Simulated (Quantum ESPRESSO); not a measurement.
# 1T-PtSSe, 1 layer, stepped through biaxial strain, part 4 of 7

Aim: how the results for 1T-PtSSe, 1 layer change with biaxial strain.

Quantum ESPRESSO 7.5; plane-wave DFT, PBE, GBRV ultrasoft pseudopotentials.

So far. Step 2 (Relaxing cell and ions of the reference):  The last row is no step: it is a fresh SCF in the final cell with a new plane-wave basis, +0 meV from the row before. Step 3 (Relaxation with pw.x, -4 %): The relaxation lowers the energy by 33 meV an atom.

## Step 6: Bands along a path, -4 %

Bands along a path place the edges.

File m0.bands.in:

```
&control
  prefix = 'm0.bands'
  outdir = './out'
  pseudo_dir = './pseudo'
  calculation = 'bands'
  tefield = .true.
  dipfield = .true.
/
&system
  ibrav = 0
  nat = 3
  ntyp = 3
  ecutwfc = 40
  ecutrho = 200
  occupations = 'smearing'
  smearing = 'fd'
  degauss = 0.002
  edir = 3
  emaxpos = 0.97
  eopreg = 0.04
  eamp = 0.0
  nbnd = 20
/
&electrons
  conv_thr = 1e-07
  mixing_beta = 0.4
  electron_maxstep = 120
  mixing_mode = 'plain'
/
ATOMIC_SPECIES
  Se  78.9710  se_pbe_v1.uspp.F.UPF
  Pt  195.0840  pt_pbe_v1.4.uspp.F.UPF
  S   32.0600  s_pbe_v1.4.uspp.F.UPF
CELL_PARAMETERS angstrom
  3.51168287232000 0.00000000000000 0.00000000000000
  -1.75584143616000 3.04120657728000 0.00000000000000
  0.00000000000000 0.00000000000000 17.12240764700000
ATOMIC_POSITIONS crystal
  Se  0.666666666700 0.333333333300 0.422517124300
  Pt  0.000000000000 0.000000000000 0.506237514600
  S   0.333333333300 0.666666666700 0.580985616900
K_POINTS crystal_b
4
  0.0000000000 0.0000000000 0.0000000000 12
  0.5000000000 0.0000000000 0.0000000000 12
  0.3333333333 0.3333333333 0.0000000000 12
  0.0000000000 0.0000000000 0.0000000000 1
```

Run with:

```bash
$ cp -r out/m0.scf.save out/m0.bands.save
$ cp out/m0.scf.xml out/m0.bands.xml
$ OMP_NUM_THREADS=1 mpirun -n 8 pw.x -nk 8 -in m0.bands.in > m0.bands.out
```

What it wrote:

```text
[banner, memory and clock lines left out]
Program PWSCF v.7.5 starts

          URL

     Presently no symmetry can be used with electric field

     Atomic positions and unit cell read from directory:
     ./out/m0.bands.save/

     G-vector sticks info

     bravais-lattice index     =            0
     lattice parameter (alat)  =       6.6361  a.u.
     unit-cell volume          =    1234.0213 (a.u.)^3
     number of atoms/cell      =            3
     number of atomic types    =            3
     number of electrons       =        28.00
     number of Kohn-Sham states=           20
     kinetic-energy cutoff     =      40.0000  Ry
     charge density cutoff     =     200.0000  Ry
     Exchange-correlation=  SLA  PW   PBX  PBC
                           (   1   4   3   4   0   0   0)

     celldm(1)=   6.636119  celldm(2)=   0.000000  celldm(3)=   0.000000
     celldm(4)=   0.000000  celldm(5)=   0.000000  celldm(6)=   0.000000

     crystal axes: (cart. coord. in units of alat)
               a(1) = (   1.000000   0.000000   0.000000 )
               a(2) = (  -0.500000   0.866025   0.000000 )
               a(3) = (   0.000000   0.000000   4.875841 )

     reciprocal axes: (cart. coord. in units 2 pi/alat)
               b(1) = (  1.000000  0.577350 -0.000000 )
               b(2) = (  0.000000  1.154701  0.000000 )
               b(3) = (  0.000000 -0.000000  0.205093 )

     PseudoPot. # 1 for Se read from file:
     ./pseudo/se_pbe_v1.uspp.F.UPF
     Pseudo is Ultrasoft + core correction, Zval =  6.0
     Generated by new atomic code, or converted to UPF format
     Using radial grid of  877 points,  6 beta functions with:
                l(1) =   0
                l(2) =   0
                l(3) =   1
                l(4) =   1
                l(5) =   2
                l(6) =   2
     Q(r) pseudized with  8 coefficients,  rinner =    1.300   1.300   1.300
                                                       1.300   1.300

     PseudoPot. # 2 for Pt read from file:
     ./pseudo/pt_pbe_v1.4.uspp.F.UPF
     Pseudo is Ultrasoft + core correction, Zval = 16.0
     Generated by new atomic code, or converted to UPF format
     Using radial grid of  985 points,  6 beta functions with:
                l(1) =   0
                l(2) =   0
                l(3) =   1
                l(4) =   1
                l(5) =   2
                l(6) =   2
     Q(r) pseudized with  8 coefficients,  rinner =    1.300   1.300   1.300
                                                       1.300   1.300

     PseudoPot. # 3 for S  read from file:
     ./pseudo/s_pbe_v1.4.uspp.F.UPF
     Pseudo is Ultrasoft + core correction, Zval =  6.0
     Generated by new atomic code, or converted to UPF format
     Using radial grid of  907 points,  6 beta functions with:
                l(1) =   0
                l(2) =   0
                l(3) =   1
                l(4) =   1
                l(5) =   2
                l(6) =   2
     Q(r) pseudized with  8 coefficients,  rinner =    1.300   1.300   1.300
                                                       1.300   1.300

     atomic species   valence    mass     pseudopotential
     Se                6.00    78.97100     Se( 1.00)
     Pt               16.00   195.08400     Pt( 1.00)
     S                 6.00    32.06000     S ( 1.00)

     No symmetry found

   Cartesian axes

     site n.     atom                  positions (alat units)
         1        Se     tau(   1) = (   0.5000000   0.2886751   2.0601264  )
         2        Pt     tau(   2) = (   0.0000000   0.0000000   2.4683337  )
         3        S      tau(   3) = (  -0.0000000   0.5773503   2.8327935  )

     number of k points=    37  Fermi-Dirac smearing, width (Ry)=  0.0020
                       cart. coord. in units 2pi/alat
        k(    1) = (   0.0000000   0.0000000   0.0000000), wk =   0.0540541
        k(    2) = (   0.0416667   0.0240563   0.0000000), wk =   0.0540541
        k(    3) = (   0.0833333   0.0481125   0.0000000), wk =   0.0540541
        k(    4) = (   0.1250000   0.0721688   0.0000000), wk =   0.0540541
        k(    5) = (   0.1666667   0.0962250   0.0000000), wk =   0.0540541
        k(    6) = (   0.2083333   0.1202813   0.0000000), wk =   0.0540541
        k(    7) = (   0.2500000   0.1443376   0.0000000), wk =   0.0540541
        k(    8) = (   0.2916667   0.1683938   0.0000000), wk =   0.0540541
        k(    9) = (   0.3333333   0.1924501   0.0000000), wk =   0.0540541
        k(   10) = (   0.3750000   0.2165064   0.0000000), wk =   0.0540541
        k(   11) = (   0.4166667   0.2405626   0.0000000), wk =   0.0540541
        k(   12) = (   0.4583333   0.2646189   0.0000000), wk =   0.0540541
        k(   13) = (   0.5000000   0.2886751   0.0000000), wk =   0.0540541
        k(   14) = (   0.4861111   0.3127314   0.0000000), wk =   0.0540541
        k(   15) = (   0.4722222   0.3367877   0.0000000), wk =   0.0540541
        k(   16) = (   0.4583333   0.3608439   0.0000000), wk =   0.0540541
        k(   17) = (   0.4444444   0.3849002   0.0000000), wk =   0.0540541
        k(   18) = (   0.4305556   0.4089564   0.0000000), wk =   0.0540541
        k(   19) = (   0.4166667   0.4330127   0.0000000), wk =   0.0540541
        k(   20) = (   0.4027778   0.4570690   0.0000000), wk =   0.0540541
        k(   21) = (   0.3888889   0.4811252   0.0000000), wk =   0.0540541
        k(   22) = (   0.3750000   0.5051815   0.0000000), wk =   0.0540541
        k(   23) = (   0.3611111   0.5292377   0.0000000), wk =   0.0540541
        k(   24) = (   0.3472222   0.5532940   0.0000000), wk =   0.0540541
        k(   25) = (   0.3333333   0.5773503   0.0000000), wk =   0.0540541
        k(   26) = (   0.3055556   0.5292377   0.0000000), wk =   0.0540541
        k(   27) = (   0.2777778   0.4811252   0.0000000), wk =   0.0540541
        k(   28) = (   0.2500000   0.4330127   0.0000000), wk =   0.0540541
        k(   29) = (   0.2222222   0.3849002   0.0000000), wk =   0.0540541
        k(   30) = (   0.1944444   0.3367877   0.0000000), wk =   0.0540541
        k(   31) = (   0.1666667   0.2886751   0.0000000), wk =   0.0540541
        k(   32) = (   0.1388889   0.2405626   0.0000000), wk =   0.0540541
        k(   33) = (   0.1111111   0.1924501   0.0000000), wk =   0.0540541
        k(   34) = (   0.0833333   0.1443376   0.0000000), wk =   0.0540541
        k(   35) = (   0.0555556   0.0962250   0.0000000), wk =   0.0540541
        k(   36) = (   0.0277778   0.0481125   0.0000000), wk =   0.0540541
        k(   37) = (   0.0000000   0.0000000   0.0000000), wk =   0.0540541

     Dense  grid:    58783 G-vectors     FFT dimensions: (  30,  30, 150)

[...]
-53.7139 -53.6838 -53.6771 -14.5695 -13.1916  -6.2854  -5.8734  -5.8298
    -4.7172  -4.0078  -3.0301  -1.4946  -0.9728  -0.8256   0.7597   1.8930
     4.7104   5.4297   5.8552   5.9676

          k = 0.2500 0.1443 0.0000 (  5276 PWs)   bands (ev):

   -53.7135 -53.6868 -53.6779 -14.3657 -13.1838  -6.2914  -5.8156  -5.6594
    -5.0734  -3.9923  -3.1429  -1.6279  -1.1326  -0.9761   0.7554   1.8581
     4.9673   5.3599   5.8915   6.2329

          k = 0.2917 0.1684 0.0000 (  5268 PWs)   bands (ev):

   -53.7130 -53.6899 -53.6787 -14.1492 -13.1728  -6.3316  -5.7768  -5.6541
    -5.1968  -3.9199  -3.2109  -1.9457  -1.2778  -1.1877   0.9305   1.8623
     4.8524   5.4585   6.1516   6.5082

          k = 0.3333 0.1925 0.0000 (  5254 PWs)   bands (ev):

   -53.7126 -53.6928 -53.6794 -13.9366 -13.1554  -6.5068  -5.7592  -5.7430
    -5.0367  -3.7867  -3.2379  -2.3355  -1.4460  -1.4387   1.1901   1.8916
     4.5467   5.7968   6.2934   6.6272

          k = 0.3750 0.2165 0.0000 (  5262 PWs)   bands (ev):

   -53.7122 -53.6953 -53.6800 -13.7500 -13.1267  -6.7984  -5.7582  -5.6797
    -4.8642  -3.5995  -3.2265  -2.6864  -1.7333  -1.6480   1.4606   1.9303
     4.3125   5.9070   6.3598   6.9055

          k = 0.4167 0.2406 0.0000 (  5250 PWs)   bands (ev):

   -53.7119 -53.6972 -53.6805 -13.6127 -13.0847  -7.0757  -5.7653  -5.5261
    -4.7784  -3.3739  -3.2239  -2.8682  -2.0300  -1.9078   1.6888   1.9659
     4.1767   5.7039   6.7101   7.1893

          k = 0.4583 0.2646 0.0000 (  5256 PWs)   bands (ev):

   -53.7118 -53.6984 -53.6808 -13.5353 -13.0416  -7.2654  -5.7729  -5.3445
    -4.8117  -3.2994  -3.1409  -2.7669  -2.3051  -2.1996   1.8381   1.9903
     4.1224   5.5432   6.9202   7.5207

          k = 0.5000 0.2887 0.0000 (  5266 PWs)   bands (ev):

   -53.7117 -53.6988 -53.6809 -13.5115 -13.0227  -7.3325  -5.7760  -5.2389
    -4.8718  -3.3375  -3.0096  -2.5755  -2.4504  -2.4378   1.8894   1.9989
     4.1113   5.4853   6.9552   7.8248

          k = 0.4861 0.3127 0.0000 (  5260 PWs)   bands (ev):

   -53.7117 -53.6988 -53.6810 -13.5076 -13.0230  -7.3234  -5.7862  -5.2335
    -4.8618  -3.3793  -3.0082  -2.6522  -2.5264  -2.2642   1.8778   1.9628
     4.1404   5.5355   6.9780   7.8366

          k = 0.4722 0.3368 0.0000 (  5258 PWs)   bands (ev):

   -53.7117 -53.6986 -53.6814 -13.4961 -13.0238  -7.2963  -5.8142  -5.2188
    -4.8337  -3.4943  -3.0237  -2.7950  -2.4830  -2.0910   1.8067   1.9012
     4.2241   5.6753   7.0473   7.8712

          k = 0.4583 0.3608 0.0000 (  5266 PWs)   bands (ev):

   -53.7117 -53.6983 -53.6819 -13.4775 -13.0250  -7.2512  -5.8541  -5.1981
    -4.7932  -3.6664  -3.0853  -2.8785  -2.4091  -1.9371   1.6492   1.8654
     4.3530   5.8772   7.1663   7.9170

          k = 0.4444 0.3849 0.0000 (  5280 PWs)   bands (ev):

   -53.7116 -53.6980 -53.6827 -13.4528 -13.0265  -7.1888  -5.8993  -5.1765
    -4.7485  -3.8744  -3.1721  -2.9173  -2.3190  -1.8066   1.4605   1.8272
     4.5145   6.1097   7.3365   7.8850

          k = 0.4306 0.4090 0.0000 (  5276 PWs)   bands (ev):

   -53.7116 -53.6975 -53.6836 -13.4233 -13.0279  -7.1097  -5.9446  -5.1623
    -4.7103  -4.0872  -3.2538  -2.9459  -2.2222  -1.7009   1.2708   1.7797
     4.6935   6.3469   7.5514   7.7587

          k = 0.4167 0.4330 0.0000 (  5272 PWs)   bands (ev):

   -53.7115 -53.6969 -53.6846 -13.3907 -13.0289  -7.0148  -5.9864  -5.1740
    -4.6931  -4.2616  -3.3257  -2.9744  -2.1259  -1.6198   1.0996   1.7220
     4.8729   6.5757   7.6143   7.7907

          k = 0.4028 0.4571 0.0000 (  5278 PWs)   bands (ev):

   -53.7115 -53.6962 -53.6858 -13.3574 -13.0289  -6.9053  -6.0220  -5.2439
    -4.7010  -4.3537  -3.3902  -3.0041  -2.0360  -1.5624   0.9609   1.6547
     5.0353   6.7935   7.4898   8.0283

          k = 0.3889 0.4811 0.0000 (  5272 PWs)   bands (ev):

   -53.7114 -53.6955 -53.6870 -13.3258 -13.0274  -6.7829  -6.0501  -5.3895
    -4.7013  -4.3741  -3.4499  -3.0342  -1.9564  -1.5271   0.8630   1.5802
     5.1656   7.0019   7.4047   8.2504

          k = 0.3750 0.5052 0.0000 (  5270 PWs)   bands (ev):

   -53.7114 -53.6946 -53.6883 -13.2986 -13.0242  -6.6498  -6.0700  -5.5824
    -4.6759  -4.3663  -3.5058  -3.0633  -1.8888  -1.5117   0.8080   1.5030
     5.2556   7.1998   7.3672   8.4527

          k = 0.3611 0.5292 0.0000 (  5274 PWs)   bands (ev):

   -53.7113 -53.6937 -53.6895 -13.2781 -13.0195  -6.5094  -6.0821  -5.7849
    -4.6373  -4.3536  -3.5552  -3.0895  -1.8334  -1.5131   0.7901   1.4306
     5.3066   7.3746   7.3774   8.6141

          k = 0.3472 0.5533 0.0000 (  5262 PWs)   bands (ev):

   -53.7113 -53.6928 -53.6907 -13.2656 -13.0147  -6.3700  -6.0916  -5.9648
    -4.6024  -4.3446  -3.5920  -3.1093  -1.7916  -1.5253   0.7949   1.3754
     5.3280   7.4175   7.5017   8.5037

          k = 0.3333 0.5774 0.0000 (  5271 PWs)   bands (ev):

   -53.7113 -53.6918 -53.6917 -13.2615 -13.0125  -6.2819  -6.1219  -6.0403
    -4.5875  -4.3415  -3.6065  -3.1174  -1.7733  -1.5346   0.8012   1.3537
     5.3325   7.4642   7.5255   8.4214

          k = 0.3056 0.5292 0.0000 (  5265 PWs)   bands (ev):

   -53.7113 -53.6935 -53.6897 -13.2782 -13.0260  -6.4650  -6.0526  -5.8562
    -4.6533  -4.3621  -3.5364  -3.0717  -1.8653  -1.4730   0.7631   1.4382
     5.3329   7.1447   7.6602   8.5251

          k = 0.2778 0.4811 0.0000 (  5261 PWs)   bands (ev):

   -53.7115 -53.6944 -53.6875 -13.3362 -13.0668  -6.5786  -6.0148  -5.5901
    -4.7994  -4.4457  -3.3354  -2.9217  -2.0698  -1.3361   0.6935   1.5988
     5.3634   6.7189   7.7182   8.0136

          k = 0.2500 0.4330 0.0000 (  5267 PWs)   bands (ev):

   -53.7117 -53.6944 -53.6854 -13.4588 -13.1133  -6.5477  -5.9986  -5.3963
    -4.9200  -4.5766  -3.0466  -2.7539  -2.2175  -1.1850   0.6531   1.7000
     5.4450   6.3850   7.2061   7.9729

          k = 0.2222 0.3849 0.0000 (  5277 PWs)   bands (ev):

   -53.7121 -53.6934 -53.6834 -13.6531 -13.1455  -6.3943  -6.0259  -5.3395
    -4.9293  -4.6994  -2.8450  -2.6691  -2.0438  -1.0495   0.6666   1.6702
     5.5746   6.1334   6.6765   7.5809

          k = 0.1944 0.3368 0.0000 (  5265 PWs)   bands (ev):

   -53.7125 -53.6914 -53.6815 -13.8954 -13.1650  -6.1855  -6.0796  -5.4080
    -4.8724  -4.7313  -2.9892  -2.2768  -1.7149  -0.9462   0.7540   1.5135
     5.6453   5.9330   6.2907   7.0795

          k = 0.1667 0.2887 0.0000 (  5269 PWs)   bands (ev):

   -53.7130 -53.6887 -53.6798 -14.1562 -13.1776  -6.1811  -5.9635  -5.5501
    -4.7893  -4.6304  -3.0740  -1.8650  -1.4213  -0.8784   0.9309   1.3022
     5.3361   5.9628   6.0987   6.6122

          k = 0.1389 0.2406 0.0000 (  5267 PWs)   bands (ev):

   -53.7136 -53.6856 -53.6783 -14.4109 -13.1868  -6.2308  -5.8983  -5.7242
    -4.5882  -4.4677  -3.0642  -1.5522  -1.1802  -0.8343   1.0620   1.2728
     4.9567   5.6704   6.1698   6.3622

          k = 0.1111 0.1925 0.0000 (  5287 PWs)   bands (ev):

   -53.7141 -53.6824 -53.6771 -14.6406 -13.1944  -6.2539  -5.9641  -5.8757
    -4.3159  -4.2778  -2.9569  -1.4798  -0.9436  -0.7925   1.0714   1.5785
     4.6137   5.3849   5.7938   6.5944

          k = 0.0833 0.1443 0.0000 (  5299 PWs)   bands (ev):

   -53.7145 -53.6794 -53.6761 -14.8318 -13.2009  -6.2663  -6.0856  -5.9728
    -4.1107  -4.0605  -2.7622  -1.5533  -0.8332  -0.7335   1.3057   1.8890
     4.3199   5.1417   5.4501   6.3402

          k = 0.0556 0.0962 0.0000 (  5313 PWs)   bands (ev):

   -53.7149 -53.6770 -53.6755 -14.9746 -13.2062  -6.3194  -6.1317  -6.0465
    -3.9550  -3.9101  -2.5476  -1.6430  -0.7943  -0.7177   1.7192   2.1300
     4.0798   4.9544   5.1625   5.8487

          k = 0.0278 0.0481 0.0000 (  5307 PWs)   bands (ev):

   -53.7151 -53.6754 -53.6750 -15.0627 -13.2097  -6.3852  -6.1198  -6.0942
    -3.8499  -3.8348  -2.4170  -1.6737  -0.7616  -0.7351   2.1341   2.2739
     3.9105   4.8293   4.9676   5.4324

          k = 0.0000 0.0000 0.0000 (  5309 PWs)   bands (ev):

   -53.7152 -53.6749 -53.6749 -15.0925 -13.2109  -6.4108  -6.1107  -6.1107
    -3.8125  -3.8125  -2.3844  -1.6692  -0.7455  -0.7455   2.3200   2.3200
     3.8471   4.7806   4.8977   5.2585

     XML data file, pseudopotentials, collected wavefunctions

                                        0.00s GPU  (     270 calls)
[key lines of the parts left out:]
Dipole field         -0.0008 Ry au,
```

Run time: 16 s. Hardware: 8 MPI ranks of Arm Neoverse V1, shared host; peak memory 0.69 GiB.

This step gave:

| Quantity | Value |
| --- | --- |
| valence top, on the run's zero | -0.7136 eV |
| conduction bottom, on the run's zero | 0.6531 eV |
| gap by band count | 1.367 eV |

Band numbers count within the set of bands kept for display. Electronic bands along the path, in eV, zero at the highest filled level of the SCF mesh; v1 is the highest filled band, c1 the lowest empty one:

```csv
point,v4,v3,v2,v1,c1,c2,c3,c4
Γ,-1.66,-0.95,-0.03,-0.03,3.04,3.04,4.57,5.50
halfway,-2.42,-0.91,-0.41,-0.26,1.48,2.58,5.69,6.08
M,-2.29,-1.85,-1.73,-1.72,2.61,2.72,4.83,6.21
halfway,-2.61,-2.25,-1.41,-0.90,1.82,2.44,5.59,7.30
K,-2.89,-2.40,-1.05,-0.81,1.52,2.07,6.05,8.18
halfway,-2.35,-1.14,-0.70,-0.16,1.65,2.02,6.06,6.68
Γ,-1.66,-0.95,-0.03,-0.03,3.04,3.04,4.57,5.50
```

Along this path the valence top lies between Γ and M and the conduction bottom between K and Γ.

(Part 4 of 7 ends here.)

[Logs are printed without paths, hosts, clocks, repeated set-up lines and the standing remarks that a program may print on its own settings, such as how far it seeks lower states.]

[Hosts, paths, dates, database ids (printed as entryN), source tags and the programs' standing remarks are cut or masked in the printed files.]

[Maps of the electrostatic potential energy from the unnamed code leave out the sawtooth potential of an applied field or a dipole correction, so their vacuum need not be flat; planar profiles and work functions include it.]
